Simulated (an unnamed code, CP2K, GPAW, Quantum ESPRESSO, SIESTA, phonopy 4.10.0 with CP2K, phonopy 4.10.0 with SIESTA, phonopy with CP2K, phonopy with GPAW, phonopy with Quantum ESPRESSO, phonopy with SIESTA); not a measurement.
# MgTlBr3 (Pm-3m): zone-centre modes from displaced atoms, part 2 of 2

Aim: the zone-centre modes of MgTlBr3 (Pm-3m) from the forces on displaced atoms, in more than one program.

Quantum ESPRESSO 7.5; DFT LDA, plane waves, GBRV ultrasoft pseudopotentials (first level; the others are named where they enter).

So far, highest optical zone-centre mode (no LO-TO term) (cm⁻¹): step 5 (force constants by phonopy, Quantum ESPRESSO LDA (own cell)) 257; step 8 (force constants by phonopy, GPAW LDA (own cell)) 255.

The structure was built from a prototype and need not be the compound's stable phase.

**11. Forces on displaced atoms, SIESTA LDA TZP (own cell)**

Contents of forces.py:

```python
import os
import numpy as np
from ase.io import read, write
from ase.units import Rydberg
from ase.calculators.siesta import Siesta
from ase.calculators.siesta.parameters import Species
from glob import glob

def calculator(label):
    return Siesta(label='siesta', directory=label, command='mpirun -n 4 siesta < PREFIX.fdf > PREFIX.out', xc='PW92', basis_set='TZP',
                  energy_shift=0.01 * Rydberg, mesh_cutoff=800 * Rydberg, spin='non-polarized', pseudo_path=os.path.abspath('pseudo'), symlink_pseudos=True,
                  species=[Species(symbol=e, basis_set='TZP', pseudopotential=e + '.psml') for e in ['Tl', 'Mg', 'Br']],
                  fdf_arguments={'kgrid.MonkhorstPack': ['4 0 0 0.0', '0 4 0 0.0', '0 0 4 0.0'], 'SCF.DM.Tolerance': 1e-6, 'MaxSCFIterations': 200, 'SCF.MustConverge': True,
                                 'ElectronicTemperature': '0.01 eV', 'SCF.Mixer.Weight': 0.2, 'SCF.Mixer.History': 8, 'Diag.ParallelOverK': True,
                                 'Grid.CellSampling': ['0.5 0.5 0.0', '0.5 0.0 0.5', '0.0 0.5 0.5']})

forces = []
for name in sorted(glob('POSCAR-*')):
    atoms = read(name, format='vasp')
    atoms.calc = calculator(name.replace('POSCAR', 'disp'))
    forces.append(atoms.get_forces())
    print(name, 'energy', round(atoms.get_potential_energy(), 6), 'eV  largest force', round(float(abs(forces[-1]).max()), 5), 'eV/A', flush=True)
np.save('forces.npy', np.array(forces))
```

Contents of POSCAR:

```
Tl Mg Br
 1.0000000000000000
     5.1193311999999978    0.0000000000000000    0.0000000000000000
     0.0000000000000000    5.1193311999999978    0.0000000000000000
     0.0000000000000000    0.0000000000000000    5.1193311999999978
 Tl  Mg  Br 
   1   1   3
Direct
  0.0000000000000000  0.0000000000000000  0.0000000000000000
  0.4999999999999999  0.4999999999999999  0.4999999999999999
  0.4999999999999999  0.4999999999999999  0.0000000000000000
  0.4999999999999999  0.0000000000000000  0.4999999999999999
  0.0000000000000000  0.4999999999999999  0.4999999999999999
```

Contents of displace.py:

```python
import phonopy
from phonopy.interface.calculator import read_crystal_structure, write_supercells_with_displacements

cell, info = read_crystal_structure('POSCAR', interface_mode='vasp')
ph = phonopy.Phonopy(cell, supercell_matrix=[1, 1, 1], primitive_matrix='P')
ph.generate_displacements(distance=0.02)
write_supercells_with_displacements('vasp', ph.supercell, ph.supercells_with_displacements)
ph.save('phonopy_disp.yaml')
print(len(ph.supercells_with_displacements), 'displaced supercells of', len(ph.supercell), 'atoms')
```

Command:

```
python displace.py
python forces.py
```

Numbers from this step:

```
net force left over, by displaced cell : 0, 1.70e-4, 6.00e-5 eV/Å
```

The largest force components lie between 0.0049 and 0.12 eV/Å; forces this small want a tight SCF.

**12. Force constants by phonopy, SIESTA LDA TZP (own cell)**

Contents of phonons.py:

```python
import numpy as np
import phonopy

ph = phonopy.load('phonopy_disp.yaml', produce_fc=False, is_nac=False)
f = np.load('forces.npy')
ph.forces = f - f.mean(axis=1, keepdims=True)
ph.produce_force_constants()
ph.symmetrize_force_constants()
ph.run_qpoints([[0, 0, 0]])
print('THz', np.round(ph.qpoints.frequencies[0], 3))
ph.set_irreps([0, 0, 0], degeneracy_tolerance=0.05)
ph.show_irreps()
```

Command:

```
python phonons.py
```

Worked out from the results:

```
highest optical zone-centre mode (no LO-TO term) : 284.3 cm⁻¹
lowest optical zone-centre mode                  : -18.31 cm⁻¹
```

No LO-TO term; unit eigenvectors of the mass-weighted matrix. Modes at Γ, with each element's share of the kinetic energy (negative means imaginary):

| mode | frequency (cm⁻¹) | symmetry | Tl % | Mg % | Br % |
| --- | --- | --- | --- | --- | --- |
| 1 | -18.3 | T1u | 47 | 0 | 52 |
| 2 | -18.3 | T1u | 47 | 0 | 52 |
| 3 | -18.3 | T1u | 47 | 0 | 52 |
| 4 | 0.0 | T1u | 44 | 5 | 51 |
| 5 | 0.0 | T1u | 44 | 5 | 51 |
| 6 | 0.0 | T1u | 44 | 5 | 51 |
| 7 | 31.0 | T2u | 0 | 0 | 100 |
| 8 | 31.0 | T2u | 0 | 0 | 100 |
| 9 | 31.0 | T2u | 0 | 0 | 100 |
| 10 | 55.9 | T1u | 9 | 31 | 60 |
| 11 | 55.9 | T1u | 9 | 31 | 60 |
| 12 | 55.9 | T1u | 9 | 31 | 60 |
| 13 | 284.3 | T1u | 0 | 64 | 36 |
| 14 | 284.3 | T1u | 0 | 64 | 36 |
| 15 | 284.3 | T1u | 0 | 64 | 36 |

The highest optical mode goes from 257 cm⁻¹ in the first level to 284 cm⁻¹, in a cell 1.2 % smaller, far more than the cell should explain.

**13. Side by side: Quantum ESPRESSO LDA GBRV ultrasoft 45 (own cell) and SIESTA LDA TZP (own cell)**

Numbers from this step:

- root-mean-square difference: 18.93 cm⁻¹
- largest difference: 27.3 cm⁻¹

Optical modes, paired by symmetry label. Frequencies side by side, by row:

| q (reciprocal lattice) | mode | Quantum ESPRESSO LDA GBRV ultrasoft 45 (own cell) (cm⁻¹) | SIESTA LDA TZP (own cell) (cm⁻¹) |
| --- | --- | --- | --- |
| 0 0 0 | 1 | -26.45 | -18.31 |
| 0 0 0 | 2 | -26.45 | -18.31 |
| 0 0 0 | 3 | -26.45 | -18.31 |
| 0 0 0 | 7 | 43.22 | 31.03 |
| 0 0 0 | 8 | 43.22 | 31.03 |
| 0 0 0 | 9 | 43.22 | 31.03 |
| 0 0 0 | 10 | 77.64 | 55.87 |
| 0 0 0 | 11 | 77.64 | 55.87 |
| 0 0 0 | 12 | 77.64 | 55.87 |
| 0 0 0 | 13 | 257 | 284.3 |
| 0 0 0 | 14 | 257 | 284.3 |
| 0 0 0 | 15 | 257 | 284.3 |

The largest difference on the solved modes is 27.3 cm⁻¹, 11 % of the first level's highest frequency, on a mode that goes from 257 to 284 cm⁻¹.

**14. Displaced cells, CP2K GFN1-xTB**

Extended tight binding keeps a minimal basis and fitted matrix elements, to save cost against DFT; its parameters were fitted to molecules.

This step: GFN1-xTB tight binding, periodic (CP2K 2026.2).

Contents of forces.py:

```python
import os
import numpy as np
from ase.io import read, write
from ase.calculators.cp2k import CP2K
from glob import glob

INP = '''&FORCE_EVAL
 &DFT
  &QS
   METHOD xTB
   EPS_DEFAULT 1E-12
   &XTB
    GFN_TYPE 1
    DO_EWALD T
    CHECK_ATOMIC_CHARGES F
   &END
  &END
  &POISSON
   &EWALD
    EWALD_TYPE SPME
    ALPHA 1.0
    GMAX 75
   &END
  &END
  &KPOINTS
   SCHEME MONKHORST-PACK 4 4 4
   GAMMA_CENTERED T
  &END
  &SCF
   EPS_SCF 1E-6
   SCF_GUESS ATOMIC
   ADDED_MOS 10
   &DIAGONALIZATION
   &END
   &MIXING
    METHOD BROYDEN_MIXING
    ALPHA 0.2
    NBUFFER 10
   &END
   &SMEAR
    METHOD FERMI_DIRAC
    ELECTRONIC_TEMPERATURE 300
   &END
  &END
 &END
&END'''

def calculator(label):
    return CP2K(command='mpirun -n 4 cp2k.psmp -s', label=label, xc=None, basis_set=None, basis_set_file=None, potential_file=None,
                pseudo_potential=None, cutoff=None, max_scf=200, poisson_solver=None, stress_tensor=False, print_level='MEDIUM', inp=INP)

forces = []
for name in sorted(glob('POSCAR-*')):
    atoms = read(name, format='vasp')
    atoms.calc = calculator(name.replace('POSCAR', 'disp'))
    forces.append(atoms.get_forces())
    print(name, 'energy', round(atoms.get_potential_energy(), 6), 'eV  largest force', round(float(abs(forces[-1]).max()), 5), 'eV/A', flush=True)
    atoms.calc.close()
np.save('forces.npy', np.array(forces))
```

Contents of POSCAR:

```
Tl Mg Br
 1.0000000000000000
     5.1400722999999973    0.0000000000000000    0.0000000000000000
     0.0000000000000000    5.1400722999999973    0.0000000000000000
     0.0000000000000000    0.0000000000000000    5.1400722999999973
 Tl  Mg  Br 
   1   1   3
Direct
  0.0000000000000000  0.0000000000000000  0.0000000000000000
  0.5000000000000000  0.5000000000000000  0.5000000000000000
  0.5000000000000000  0.5000000000000000  0.0000000000000000
  0.5000000000000000  0.0000000000000000  0.5000000000000000
  0.0000000000000000  0.5000000000000000  0.5000000000000000
```

displace.py, as its differences from that of step 11:

```diff
@@ -5,3 +5,3 @@
 ph = phonopy.Phonopy(cell, supercell_matrix=[1, 1, 1], primitive_matrix='P')
-ph.generate_displacements(distance=0.02)
+ph.generate_displacements(distance=0.03)
 write_supercells_with_displacements('vasp', ph.supercell, ph.supercells_with_displacements)
```

Command:

```
python displace.py
python forces.py
```

Numbers from this step:

| Property | Result |
| --- | --- |
| net force left over, by displaced cell | 0, 0, 0 eV/Å |

The largest force components lie between 0.043 and 0.19 eV/Å.

**15. Force constants by phonopy, CP2K GFN1-xTB**

phonons.py is that of step 12.

Command:

```
python phonons.py
```

Numbers from this step:

* highest optical zone-centre mode (no LO-TO term): 284.1 cm⁻¹
* lowest optical zone-centre mode: -66.03 cm⁻¹

No LO-TO term; unit eigenvectors of the mass-weighted matrix. The modes at Γ (shares of kinetic energy by element, %) (negative means imaginary):

| mode | frequency (cm⁻¹) | symmetry | Tl % | Mg % | Br % |
| --- | --- | --- | --- | --- | --- |
| 1 | -66.0 | T1u | 52 | 0 | 47 |
| 2 | -66.0 | T1u | 52 | 0 | 47 |
| 3 | -66.0 | T1u | 52 | 0 | 47 |
| 4 | 0.0 | T1u | 44 | 5 | 51 |
| 5 | 0.0 | T1u | 44 | 5 | 51 |
| 6 | 0.0 | T1u | 44 | 5 | 51 |
| 7 | 25.7 | T2u | 0 | 0 | 100 |
| 8 | 25.7 | T2u | 0 | 0 | 100 |
| 9 | 25.7 | T2u | 0 | 0 | 100 |
| 10 | 96.3 | T1u | 4 | 28 | 68 |
| 11 | 96.3 | T1u | 4 | 28 | 68 |
| 12 | 96.3 | T1u | 4 | 28 | 68 |
| 13 | 284.1 | T1u | 0 | 67 | 33 |
| 14 | 284.1 | T1u | 0 | 67 | 33 |
| 15 | 284.1 | T1u | 0 | 67 | 33 |

Displacements in mode 2 (-66.0 cm⁻¹), the largest set to 1:
```
Tl1  0.97 -0.54  0.43
Mg2 -0.19  0.10 -0.08
Br3 -1.00  0.56 -0.19
Br4 -1.00  0.24 -0.44
Br5 -0.42  0.56 -0.44
```

Displacements in mode 12 (96.3 cm⁻¹), the largest set to 1:
```
Tl1 -0.01 -0.07 -0.13
Mg2  0.04  0.55  1.00
Br3 -0.01 -0.19  0.72
Br4 -0.01  0.39 -0.34
Br5  0.03 -0.19 -0.34
```

The highest optical mode goes from 257 cm⁻¹ in the first level to 284 cm⁻¹ in the same cell, which was relaxed with LDA and not with GFN1-xTB.

**16. The two compared: Quantum ESPRESSO LDA GBRV ultrasoft 45 (own cell) and CP2K GFN1-xTB**

Numbers from this step:

- root-mean-square difference: 27.19 cm⁻¹
- largest difference: 39.58 cm⁻¹

Optical modes, paired by symmetry label. Frequencies side by side, by row:

```csv
q (reciprocal lattice),mode,Quantum ESPRESSO LDA GBRV ultrasoft 45 (own cell) (cm⁻¹),CP2K GFN1-xTB (cm⁻¹)
0 0 0,1,-26.45,-66.03
0 0 0,2,-26.45,-66.03
0 0 0,3,-26.45,-66.03
0 0 0,7,43.22,25.71
0 0 0,8,43.22,25.71
0 0 0,9,43.22,25.71
0 0 0,10,77.64,96.34
0 0 0,11,77.64,96.34
0 0 0,12,77.64,96.34
0 0 0,13,257,284.1
0 0 0,14,257,284.1
0 0 0,15,257,284.1
```

The largest difference on the solved modes is 39.6 cm⁻¹, 15 % of the first level's highest frequency, on a mode that goes from 26i to 66i cm⁻¹.

**17. The ladder**

Results are set side by side.

Optical modes at the zone centre, no LO-TO term. Levels:

```
                                            level  volume (Å³/atom)  highest (cm⁻¹)  median (cm⁻¹)  lowest optical (cm⁻¹)  imaginary modes
Quantum ESPRESSO LDA GBRV ultrasoft 45 (own cell)             27.16             257           60.4                  -26.4                3
                          GPAW LDA 650 (own cell)             27.24           254.8             60                  -28.1                3
                        SIESTA LDA TZP (own cell)             26.83           284.3           43.5                  -18.3                3
                                    CP2K GFN1-xTB             27.16           284.1             61                    -66                3
```

The highest mode spans 254.8 to 284.3 cm⁻¹ over the rows.

**18. Results**

```json
{
 "space group after relaxation": "Pm-3m",
 "highest and lowest optical mode, Quantum ESPRESSO LDA GBRV ultrasoft 45 (own cell)": "257 and -26 cm⁻¹",
 "highest and lowest optical mode, GPAW LDA 650 (own cell)": "255 and -28 cm⁻¹",
 "highest and lowest optical mode, SIESTA LDA TZP (own cell)": "284 and -18 cm⁻¹",
 "highest and lowest optical mode, CP2K GFN1-xTB": "284 and -66 cm⁻¹",
 "highest optical zone-centre mode (no LO-TO term) (first level)": "257 cm⁻¹"
}
```

With Quantum ESPRESSO LDA the optical modes of MgTlBr3 at the zone centre run from 26i to 257 cm⁻¹, so the structure is a saddle point at this level. Without the LO-TO term the highest polar mode is the transverse one. In the first level's cell, CP2K GFN1-xTB misses Quantum ESPRESSO LDA GBRV ultrasoft 45 by 11 % of its highest frequency (root mean square). Each in its own relaxed cell, GPAW LDA 650 misses Quantum ESPRESSO LDA GBRV ultrasoft 45 by 0.55 %, and SIESTA LDA TZP, the farthest, misses it by 7.4 % of its highest frequency (root mean square). Of the further levels GPAW LDA 650 (own cell) and SIESTA LDA TZP (own cell) stand closest, 7.7 % apart by the same measure. Imaginary modes count as negative numbers here; near zero a small change of the force constants moves a frequency far, so these shares overstate differences in soft modes and another measure could rank the levels otherwise. Where modes are paired by rank, a crossing of modes can hide larger changes than these shares show. Every level has imaginary modes at the zone centre, so this structure is a saddle point. No LO-TO term was added to the displaced-cell results, so polar modes near Γ lack their splitting. Fitted and semiempirical models are trusted only near the systems that they were fitted to. These are harmonic frequencies at zero temperature: anharmonic shifts and linewidths and thermal expansion are left out. Spin-orbit coupling is left out, which can matter for the heavy elements here. The unnamed code's run uses PAW files made for PBE under another functional. The structure is a hypothetical one, built on a prototype.

[Host names and launcher messages were left out of these logs when they were recorded.]

[Logs are printed without paths, hosts, clocks, repeated set-up lines and the standing remarks that a program may print on its own settings, such as how far it seeks lower states.]

[Hosts, paths, dates, database ids (printed as entryN), source tags and the programs' standing remarks are cut or masked in the printed files.]
